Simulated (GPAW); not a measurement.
**Fe K-edge XANES of ZnFe3C (Pm-3m)**

What does one-electron theory with a core hole give for the Fe K edge of ZnFe3C (Pm-3m)?

Main program and level: GPAW 26.7.0; X-ray absorption from dipole matrix elements to empty bands, plane-wave PAW LDA.

## 1. Set-up

It takes space group Pm-3m (No. 221, cubic). The conventional cell has a = 3.773 Å, b = 3.773 Å, c = 3.773 Å, α = 90.00°, β = 90.00°, γ = 90.00°. Zn has 12 Fe at 2.67 Å nearest. Nearest to Fe lie 2 C at 1.89 Å and 8 Fe at 2.67 Å and 4 Zn at 2.67 Å. C has 6 Fe at 1.89 Å nearest. Farther neighbours are not listed.

As a file:

```cif
data_structure
_symmetry_space_group_name_H-M 'P 1'
_symmetry_Int_Tables_number 1
_cell_length_a 3.7729
_cell_length_b 3.7729
_cell_length_c 3.7729
_cell_angle_alpha 90.000
_cell_angle_beta 90.000
_cell_angle_gamma 90.000
_cell_volume 53.71
loop_
_atom_site_label
_atom_site_type_symbol
_atom_site_fract_x
_atom_site_fract_y
_atom_site_fract_z
_atom_site_occupancy
Zn1 Zn 0.00000 0.00000 0.00000 1
Fe2 Fe 0.50000 0.50000 0.00000 1
Fe3 Fe 0.00000 0.50000 0.50000 1
Fe4 Fe 0.50000 0.00000 0.50000 1
C5 C 0.50000 0.50000 0.50000 1
```

## 2. The field without a hole

A plain self-consistent run shows whether there is a gap and which moments survive; both decide the set-up of the core-hole run.

File scf.py:

```python
import numpy as np
from ase import Atoms
from ase.parallel import parprint, paropen
from gpaw import GPAW, PW, FermiDirac, Mixer, MixerDif, setup_paths
from gpaw.test import gen
setup_paths.insert(0, '.')
gen('Fe', name='nch1s', xcname='LDA', corehole=(1, 0, 0), write_xml=True)
from gpaw.mpi import world
world.barrier()

atoms = Atoms('ZnFe3C',
    cell=[[3.77289, 0, 0],
     [0, 3.77289, 0],
     [0, 0, 3.77289]],
    scaled_positions=[[0, 0, 0],
     [0.5, 0.5, 0],
     [0, 0.5, 0.5],
     [0.5, 0, 0.5],
     [0.5, 0.5, 0.5]],
    magmoms=[0.0, 4.0, 4.0, 4.0, 0.0],
    pbc=True)
atoms.calc = calc = GPAW(legacy_gpaw=True, mode=PW(430, force_complex_dtype=True), xc='LDA', setups={1: 'nch1s'},
    kpts={'size': (7, 7, 7), 'gamma': True}, occupations=FermiDirac(0.05),
    charge=0, mixer=MixerDif(0.05, 8, 50), maxiter=150,
    convergence={'density': 0.0001, 'eigenstates': 1e-6}, txt='scf.txt')
energy = atoms.get_potential_energy() + calc.get_reference_energy()
ef = calc.get_fermi_level()
out = dict(energy=energy, fermi=ef, forces=atoms.get_forces().tolist(), magmoms=atoms.get_magnetic_moments().tolist())
parprint(f'all-electron energy {energy:.4f} eV, Fermi level {ef:.4f} eV')
ev = np.array([[calc.get_eigenvalues(k, s) for k in range(len(calc.get_ibz_k_points()))] for s in range(calc.get_number_of_spins())])
out['homo'], out['lumo'], out['counts'] = ev[ev < ef].max(), ev[ev > ef].min(), sorted(set((ev < ef).sum((0, 2)).tolist()))
out['filled'] = (ev[:, 0] < ef).sum(1).tolist()
import json
with paropen('out.json', 'w') as f:
    json.dump(out, f)
```

Run with:

```console
OMP_NUM_THREADS=1 mpirun -n 4 gpaw python scf.py
```

Numbers of over 12 decimals in the logs are rounded to 6 here.

Log:

```text
Input parameters:
  convergence: {density: 0.0001,
                eigenstates: 1e-06}
  kpts: {gamma: True,
         size: (7, 7, 7)}
  maxiter: 150
  mixer: {backend: pulay,
          beta: 0.05,
          method: difference,
          nmaxold: 8,
          weight: 50}
  mode: {ecut: 430.0,
         force_complex_dtype: True,
         name: pw}
  occupations: {fixmagmom: False,
                name: fermi-dirac,
                width: 0.05}
  setups: {1: nch1s}

Initialize ...

[... PAW data sets ...]

Reference energy: -153480.522351  # eV

Spin-polarized calculation.
Initial magnetic moment: 12.000000

[... convergence settings ...]
Symmetries present (total): 16
  [... symmetry matrices ...]

343 k-points: 7 x 7 x 7 Monkhorst-Pack grid
40 k-points in the irreducible part of the Brillouin zone
       k-points in crystal coordinates                weights
   0:     0.00000000    0.00000000    0.00000000          1/343
   1:     0.00000000    0.00000000    0.14285714          2/343
   2:     0.00000000    0.00000000    0.28571429          2/343
   3:     0.00000000    0.00000000    0.42857143          2/343
   4:     0.14285714    0.00000000    0.00000000          4/343
   5:     0.14285714    0.00000000    0.14285714          8/343
   6:     0.14285714    0.00000000    0.28571429          8/343
   7:     0.14285714    0.00000000    0.42857143          8/343
   8:     0.14285714    0.14285714    0.00000000          4/343
   9:     0.14285714    0.14285714    0.14285714          8/343
          ...
  39:     0.42857143    0.42857143    0.42857143          8/343

Wave functions: Plane wave expansion
  Cutoff energy: 430.000 eV
  Number of coefficients (min, max): 1045, 1097
  Pulay-stress correction: 0.000000 eV/Ang^3 (de/decut=0.000000)
  Using FFTW library
  Wavefunction extrapolation:
    Improved wavefunction reuse through dual PAW basis

Occupation numbers: Fermi-Dirac:
  width: 0.0500  # eV

Eigensolver
   Davidson(niter=2)

Densities:
  Coarse grid: 20*20*20 grid
  Fine grid: 40*40*40 grid
  Total Charge: 0.000000

Density mixing:
  Method: difference
  Backend: pulay
  Linear mixing parameter: 0.05
  old densities: 8
  Width of damping distribution: 1.1
  Damping of long wavelength oscillations: 50

[... Hamiltonian set-up ...]
Number of atoms: 5
Number of atomic orbitals: 40
Number of bands in calculation: 36
Number of valence electrons: 40
Bands to converge: occupied

... initialized

Initializing position-dependent things.

Density initialized from atomic densities
Creating initial wave functions:
  36 bands from LCAO basis set

Positions:
   0 Zn     0.000000    0.000000    0.000000    ( 0.0000,  0.0000,  0.0000)
   1 Fe     1.886445    1.886445    0.000000    ( 0.0000,  0.0000,  4.0000)
   2 Fe     0.000000    1.886445    1.886445    ( 0.0000,  0.0000,  4.0000)
   3 Fe     1.886445    0.000000    1.886445    ( 0.0000,  0.0000,  4.0000)
   4 C      1.886445    1.886445    1.886445    ( 0.0000,  0.0000,  0.0000)

Unit cell:
           periodic     x           y           z      points  spacing
  1. axis:    yes    3.772890    0.000000    0.000000    20     0.1886
  2. axis:    yes    0.000000    3.772890    0.000000    20     0.1886
  3. axis:    yes    0.000000    0.000000    3.772890    20     0.1886

  Lengths:   3.772890   3.772890   3.772890
  Angles:   90.000000  90.000000  90.000000

Effective grid spacing dv^(1/3) = 0.1886

iter:   1   -43.291329                   +12.0151
iter:   2   -43.497521   -0.57  -1.22    +9.1537
iter:   3   -42.293573   -1.08  -1.31    +6.1175
iter:   4   -42.456662   -1.80  -1.63    +4.4616
iter:   5   -42.478169   -2.62  -1.69    +4.3309
iter:   6   -42.500135   -2.14  -1.72    +4.0979
iter:   7   -42.516473   -2.87  -2.18    +4.0536
iter:   8   -42.491650   -2.99  -2.10    +4.0415
iter:   9   -42.491852   -3.42  -2.30    +4.0457
iter:  10   -42.486280c  -3.36  -2.36    +4.0415
iter:  11   -42.485934c  -4.28  -2.77    +4.0366
iter:  12   -42.485348c  -4.67  -2.94    +4.0345
iter:  13   -42.484937c  -3.94  -2.92    +4.0340
iter:  14   -42.484762c  -5.21  -3.38    +4.0335
iter:  15   -42.484965c  -4.25  -3.45    +4.0327
iter:  16   -42.484659c  -4.77  -3.66    +4.0327
iter:  17   -42.484654c  -5.69  -4.55c   +4.0319
iter:  18   -42.484664c  -6.16c -4.77c   +4.0314

Converged after 18 iterations.

Dipole moment: (-0.000000, -0.000000, -0.000000) |e|*Ang

Total magnetic moment: (0.000000, 0.000000, 4.031406)
Local magnetic moments:
   0 Zn ( 0.000000,  0.000000, -0.065270)
   1 Fe ( 0.000000,  0.000000,  1.402427)
   2 Fe ( 0.000000,  0.000000,  1.402874)
   3 Fe ( 0.000000,  0.000000,  1.402874)
   4 C  ( 0.000000,  0.000000, -0.069958)

Energy contributions relative to reference atoms: (reference = -153480.522351)

Kinetic:        +19.789134
Potential:      -15.883140
External:        +0.000000
XC:             -46.836482
Entropy (-ST):   -0.030090
Local:           +0.460869
SIC:             +0.000000
--------------------------
Free energy:    -42.499709
Extrapolated:   -42.484664

Spin contamination: 0.287637 electrons
Showing only first 2 kpts
                      Up                     Down
 Kpt  Band  Eigenvalues  Occupancy  Eigenvalues  Occupancy
  0    18      8.03457    1.00000      9.43344    0.00153
  0    19      8.03476    1.00000      9.43344    0.00153
  0    20      8.96198    0.95023     10.34899    0.00000
  0    21      8.99107    0.91432     10.34899    0.00000

  1    18      8.03231    1.00000      9.36585    0.00589
  1    19      8.14620    1.00000      9.38823    0.00378
  1    20      8.86582    0.99240     10.30813    0.00000
  1    21      8.98919    0.91723     10.34727    0.00000

Fermi level: 9.10945

No gap
No difference between direct/indirect transitions

Forces in eV/Ang:
  0 Zn    0.00000    0.00000    0.00000
  1 Fe    0.00000    0.00000    0.00000
  2 Fe   -0.00000    0.00000    0.00000
  3 Fe    0.00000   -0.00000    0.00000
  4 C     0.00000    0.00000    0.00000
Scalar-relativistic atomic LDA calculation for Fe (Iron, Z=26)
Core hole in 1s state (1s occupation: 2.0)
600 radial gridpoints.
|------------------------------------------------|
|------------------------------------------------|
[... the atom generator's iteration count ...]

Energy contributions:
-------------------------
Kinetic:    +1284.264080
XC:           -53.235167
Potential:  -2501.009771
-------------------------
Total:      -1269.980858

state      eigenvalue         ekin         rmax
-----------------------------------------------
1s^2.0 :  -256.537163   333.052433        0.038
2s^2.0 :   -30.049693    60.753742        0.223
2p^6.0 :   -25.651450    59.336601        0.180
3s^2.0 :    -3.435663    13.232265        0.701
3p^6.0 :    -2.202535    11.546501        0.712
3d^6.0 :    -0.284898     7.086297        0.707
4s^2.0 :    -0.201423     1.185406        2.391
4p^0.0 :    -0.052601     0.544936        3.296
-----------------------------------------------
(units: Bohr and Hartree)

Generating PAW setup
Kinetic energy of the core from tauc = 1248.722333
Cutoffs:
rc(s)=2.200
rc(p)=2.000
rc(d)=2.000
rc(vbar)=1.800
rc(comp)=2.000
rc(nct)=2.200

Kinetic energy of the core states: 1239.375486
Charge: 0.0
Core electrons: 18.0
Valence electrons: 8.0
Pseudo-core charge: 0.898909
Shape function alpha=2.500
Pseudo-electron charge 4.996357
state    eigenvalue         norm
--------------------------------
4s(2) :    -0.201423     1.027602
*s    :     0.798577
4p(0) :    -0.052601     0.991270
*p    :     0.947399
3d(6) :    -0.284898     0.340374
*d    :     0.715102
--------------------------------

Diagonalizing with gridspacing h=0.050

state   all-electron     PAW
-------------------------------
4s:      -0.201423    -0.201507
4p:      -0.052601    -0.052622
3d:      -0.284898    -0.285412
*f:                    0.070434
-------------------------------
all-electron energy -153523.0070 eV, Fermi level 9.1094 eV
```

Run time: 14 s. Hardware: 4 MPI ranks of AMD EPYC 9R14 (Zen 4), shared host; peak memory 0.27 GiB; 56 s of CPU time.

The mesh shows no gap, so the system is treated as a metal and the core electron is put at the Fermi level (neutral cell).

Site moments (μB): -0.07, 1.40, 1.40, 1.40, -0.07.

## 3. Spectrum without a core hole, Fe atom 2

This cheap baseline ignores the attraction of the hole: it shows the absorber's empty states as they are in the ground state. The data set with a hole of occupation 0 only carries the core orbital.

The absorber has 2 C at 1.89 Å (linear, site symmetry 4/mmm).

File xas.py:

```python
import numpy as np
from ase import Atoms
from ase.parallel import parprint, paropen
from gpaw import GPAW, PW, FermiDirac, Mixer, MixerDif, setup_paths
from gpaw.test import gen
setup_paths.insert(0, '.')
gen('Fe', name='nch1s', xcname='LDA', corehole=(1, 0, 0), write_xml=True)
from gpaw.mpi import world
world.barrier()

atoms = Atoms('ZnFe3C',
    cell=[[3.77289, 0, 0],
     [0, 3.77289, 0],
     [0, 0, 3.77289]],
    scaled_positions=[[0, 0, 0],
     [0.5, 0.5, 0],
     [0, 0.5, 0.5],
     [0.5, 0, 0.5],
     [0.5, 0.5, 0.5]],
    magmoms=[0.0, 4.0, 4.0, 4.0, 0.0],
    pbc=True)
atoms.calc = calc = GPAW(legacy_gpaw=True, mode=PW(430, force_complex_dtype=True), xc='LDA', setups={1: 'nch1s'},
    kpts={'size': (9, 9, 9), 'gamma': True}, occupations=FermiDirac(0.1),
    charge=0, mixer=MixerDif(0.05, 8, 50), maxiter=150,
    convergence={'density': 0.0001, 'eigenstates': 1e-6}, txt='scf.txt')
energy = atoms.get_potential_energy() + calc.get_reference_energy()
ef = calc.get_fermi_level()
out = dict(energy=energy, fermi=ef, forces=atoms.get_forces().tolist(), magmoms=atoms.get_magnetic_moments().tolist())
parprint(f'all-electron energy {energy:.4f} eV, Fermi level {ef:.4f} eV')
ev = np.array([[calc.get_eigenvalues(k, s) for k in range(len(calc.get_ibz_k_points()))] for s in range(calc.get_number_of_spins())])
out['homo'], out['lumo'], out['counts'] = ev[ev < ef].max(), ev[ev > ef].min(), sorted(set((ev < ef).sum((0, 2)).tolist()))
out['filled'] = (ev[:, 0] < ef).sum(1).tolist()

from ase.units import Ha
from gpaw.xas import dipole_matrix_elements
nb = int(calc.get_number_of_electrons() / 2) + 50
top = nb
nscf = calc.fixed_density(kpts={'size': (6, 6, 6), 'gamma': True},
    convergence={'eigenstates': 1.0}, txt='nscf.txt')
nscf.diagonalize_full_hamiltonian(nbands=nb)
cell = atoms.cell.array
ops = [cell.T @ U.T @ np.linalg.inv(cell.T) for U in nscf.wfs.kd.symmetry.op_scc]
E = np.arange(-25, 34, 0.1)
fwhm = np.interp(E, [4, 25], [1.25, 3.5])
Y, X, zero, highest = 0, 0, 1e9, 1e9
for spin in range(nscf.get_number_of_spins()):
    wfs = nscf.wfs
    mine = wfs.bd.get_slice()  # this rank's bands
    A = dipole_matrix_elements(wfs.setups[1])
    eps = np.zeros((wfs.kd.nibzkpts, nb))
    d = np.zeros((3, A.shape[1], wfs.kd.nibzkpts, nb), complex)
    for kpt in wfs.kpt_u:
        if kpt.s == spin and 1 in kpt.P_ani:
            eps[kpt.k, mine] = kpt.eps_n * Ha
            d[:, :, kpt.k, mine] = (kpt.weight * wfs.nspins / 2) ** 0.5 * np.inner(A, kpt.P_ani[1])
    world.sum(eps)
    world.sum(d)
    T = np.einsum('amkn,bmkn->abkn', d, d.conj()).real
    T = sum(np.einsum('ai,ijkn,bj->abkn', R, T, R) for R in ops) / len(ops)
    empty = eps > ef
    zero, highest = min(zero, eps[empty].min()), min(highest, eps[:, top - 1].min())
    lines = [(eps, T, empty)] if spin == 0 else lines + [(eps, T, empty)]
for eps, T, empty in lines:
    f = np.einsum('aakn->akn', T).reshape(3, -1)
    x = eps.ravel() - zero
    w = np.interp(x, E, fwhm) / 2.35482
    g = np.exp(-0.5 * ((E[:, None] - x) / w) ** 2) / (w * (2 * np.pi) ** 0.5)
    Y = Y + (f * empty.ravel()) @ g.T
    X = X + (f * ~empty.ravel()) @ g.T
out.update(E=E.round(2).tolist(), xas=Y.tolist(), xes=X.tolist(), zero=zero, valid=highest - zero, nk=len(eps), nb=nb)
for i in range(0, len(E), 10):
    parprint(f'{E[i]:7.2f}', *(f'{v:10.3e}' for v in Y[:, i]))
import json
with paropen('out.json', 'w') as f:
    json.dump(out, f)
```

Run with:

```console
OMP_NUM_THREADS=1 mpirun -n 4 gpaw python xas.py
```

Log:

```text
Input parameters:
  convergence: {density: 0.0001,
                eigenstates: 1e-06}
  kpts: {gamma: True,
         size: (9, 9, 9)}
  maxiter: 150
  mixer: {backend: pulay,
          beta: 0.05,
          method: difference,
          nmaxold: 8,
          weight: 50}
  mode: {ecut: 430.0,
         force_complex_dtype: True,
         name: pw}
  occupations: {fixmagmom: False,
                name: fermi-dirac,
[...]
4s:      -0.201423    -0.201507
4p:      -0.052601    -0.052622
3d:      -0.284898    -0.285412
*f:                    0.070434
-------------------------------
all-electron energy -153523.0013 eV, Fermi level 9.1168 eV
 -25.00 3.127e-254 3.127e-254 4.407e-254
 -24.00 1.792e-244 1.792e-244 2.512e-244
 -23.00 6.556e-235 6.556e-235 9.147e-235
 -22.00 1.532e-225 1.532e-225 2.129e-225
[...]
32.00  4.979e-07  4.979e-07  7.031e-07
  33.00  4.917e-07  4.917e-07  6.744e-07
[key lines of the parts left out:]
Converged after 18 iterations.
Dipole moment: (-0.000000, -0.000000, -0.000000) |e|*Ang
Free energy:    -42.547855
Fermi level: 9.11676
```

Run time: 49 s. Hardware: 4 MPI ranks; peak memory 0.46 GiB.

The Fe K spectrum, Fe atom 2, no core hole (energy from the lowest empty level; intensity scaled to a mean of 1 over the first 20 eV):

| E (eV) | intensity |
| --- | --- |
| -2.0 | 0.00 |
| -1.0 | 0.00 |
| 0.0 | 0.06 |
| 1.0 | 0.14 |
| 2.0 | 0.13 |
| 3.0 | 0.10 |
| 4.0 | 0.15 |
| 5.0 | 0.23 |
| 6.0 | 0.19 |
| 7.0 | 0.20 |
| 8.0 | 1.31 |
| 9.0 | 4.69 |
| 10.0 | 5.51 |
| 11.0 | 3.09 |
| 12.0 | 0.83 |
| 13.0 | 0.34 |
| 14.0 | 0.37 |
| 15.0 | 0.39 |
| 16.0 | 0.41 |
| 17.0 | 0.45 |
| 18.0 | 0.52 |
| 19.0 | 0.56 |
| 20.0 | 0.57 |
| 21.0 | 0.60 |
| 22.0 | 0.63 |
| 23.0 | 0.60 |
| 24.0 | 0.54 |
| 25.0 | 0.49 |
| 26.0 | 0.47 |
| 27.0 | 0.47 |
| 28.0 | 0.47 |
| 29.0 | 0.48 |
| 30.0 | 0.49 |
| 31.0 | 0.48 |
| 32.0 | 0.46 |

Main maxima below 30 eV (height): 9.7 eV (5.75) and 22.1 eV (0.63). A K edge sees empty p states. The first eV above the zero hold little dipole weight, as the lowest empty bands are of d character; the main edge, of 4p character, rises through 0.6 near 8 eV above the zero.

The same matrix elements for filled bands give the Fe K emission of Fe atom 2 (ground-state approximation; energy from the lowest empty level, largest value 1):

```csv
E (eV),emission
-24.00,0.00
-23.25,0.00
-22.50,0.00
-21.75,0.00
-21.00,0.00
-20.25,0.00
-19.50,0.00
-18.75,0.00
-18.00,0.00
-17.25,0.00
-16.50,0.00
-15.75,0.00
-15.00,0.00
-14.25,0.00
-13.50,0.05
-12.75,0.22
-12.00,0.38
-11.25,0.24
-10.50,0.06
-9.75,0.00
-9.00,0.00
-8.25,0.05
-7.50,0.33
-6.75,0.57
-6.00,0.50
-5.25,0.78
-4.50,0.98
-3.75,0.72
-3.00,0.68
-2.25,0.72
-1.50,0.61
-0.75,0.40
0.00,0.17
0.75,0.02
1.50,0.00
2.25,0.00
3.00,0.00
```

Emission maxima: -12.0 eV (0.38), -6.8 eV (0.57), -4.6 eV (1.00) and -2.4 eV (0.72).

## 4. Supercell without a hole, the energy reference

The photon energy needs a difference of total energies, so the cell and mesh of the coming hole run are first run without a hole.

Changes to scf.py since step 2:

```diff
@@ -10,15 +10,20 @@
 
-atoms = Atoms('ZnFe3C',
-    cell=[[3.77289, 0, 0],
-     [0, 3.77289, 0],
-     [0, 0, 3.77289]],
+atoms = Atoms('Zn2Fe6C2',
+    cell=[[3.77289, 0, 3.77289],
+     [0, 3.77289, 3.77289],
+     [-3.77289, 0, 3.77289]],
     scaled_positions=[[0, 0, 0],
+     [0.5, 0, 0.5],
+     [0, 0.5, 0.5],
      [0.5, 0.5, 0],
-     [0, 0.5, 0.5],
-     [0.5, 0, 0.5],
-     [0.5, 0.5, 0.5]],
-    magmoms=[0.0, 4.0, 4.0, 4.0, 0.0],
+     [0, 0.5, 0],
+     [0.5, 0.5, 0.5],
+     [0.5, 0, 0],
+     [0, 0, 0.5],
+     [0.25, 0.5, 0.75],
+     [0.75, 0.5, 0.25]],
+    magmoms=[0.0, 0.0, 4.0, 4.0, 4.0, 4.0, 4.0, 4.0, 0.0, 0.0],
     pbc=True)
-atoms.calc = calc = GPAW(legacy_gpaw=True, mode=PW(430, force_complex_dtype=True), xc='LDA', setups={1: 'nch1s'},
-    kpts={'size': (7, 7, 7), 'gamma': True}, occupations=FermiDirac(0.05),
+atoms.calc = calc = GPAW(legacy_gpaw=True, mode=PW(430, force_complex_dtype=True), xc='LDA', setups={2: 'nch1s'},
+    kpts={'size': (6, 6, 6), 'gamma': True}, occupations=FermiDirac(0.1),
     charge=0, mixer=MixerDif(0.05, 8, 50), maxiter=150,
```

Run with:

```console
OMP_NUM_THREADS=1 mpirun -n 4 gpaw python scf.py
```

Log:

```text
Input parameters:
  convergence: {density: 0.0001,
                eigenstates: 1e-06}
  kpts: {gamma: True,
         size: (6, 6, 6)}
  maxiter: 150
  mixer: {backend: pulay,
          beta: 0.05,
          method: difference,
          nmaxold: 8,
          weight: 50}
  mode: {ecut: 430.0,
         force_complex_dtype: True,
         name: pw}
  occupations: {fixmagmom: False,
                name: fermi-dirac,
[...]
*s    :     0.798577
4p(0) :    -0.052601     0.991270
*p    :     0.947399
3d(6) :    -0.284898     0.340374
*d    :     0.715102
--------------------------------

Diagonalizing with gridspacing h=0.050

state   all-electron     PAW
-------------------------------
4s:      -0.201423    -0.201507
4p:      -0.052601    -0.052622
3d:      -0.284898    -0.285412
*f:                    0.070434
-------------------------------
all-electron energy -307045.9983 eV, Fermi level 9.1140 eV
[key lines of the parts left out:]
Converged after 18 iterations.
Dipole moment: (0.000000, -0.000000, -0.000000) |e|*Ang
Free energy:    -85.093151
Fermi level: 9.11403
```

Run time: 84 s. Hardware: 4 MPI ranks; peak memory 0.46 GiB.

Reference energy: -307045.998 eV with the cores included.

[end of part 1 of 3]

[Banner, clock and machine lines of the logs are left out without a mark of their own.]

[Logs are printed without paths, hosts, clocks, repeated set-up lines and the standing remarks that a program may print on its own settings, such as how far it seeks lower states.]

[Hosts, paths, dates, database ids (printed as entryN), source tags and the programs' standing remarks are cut or masked in the printed files.]

[Lists of maxima count a maximum above −3 eV only where it reaches 4 % of the highest in the window and stands out from its surroundings by 2 % of it (1.5 % where it reaches 55 %); shoulders and weaker maxima are passed over, and of the rest the first, up to two pre-edge ones and the few strongest are named.]
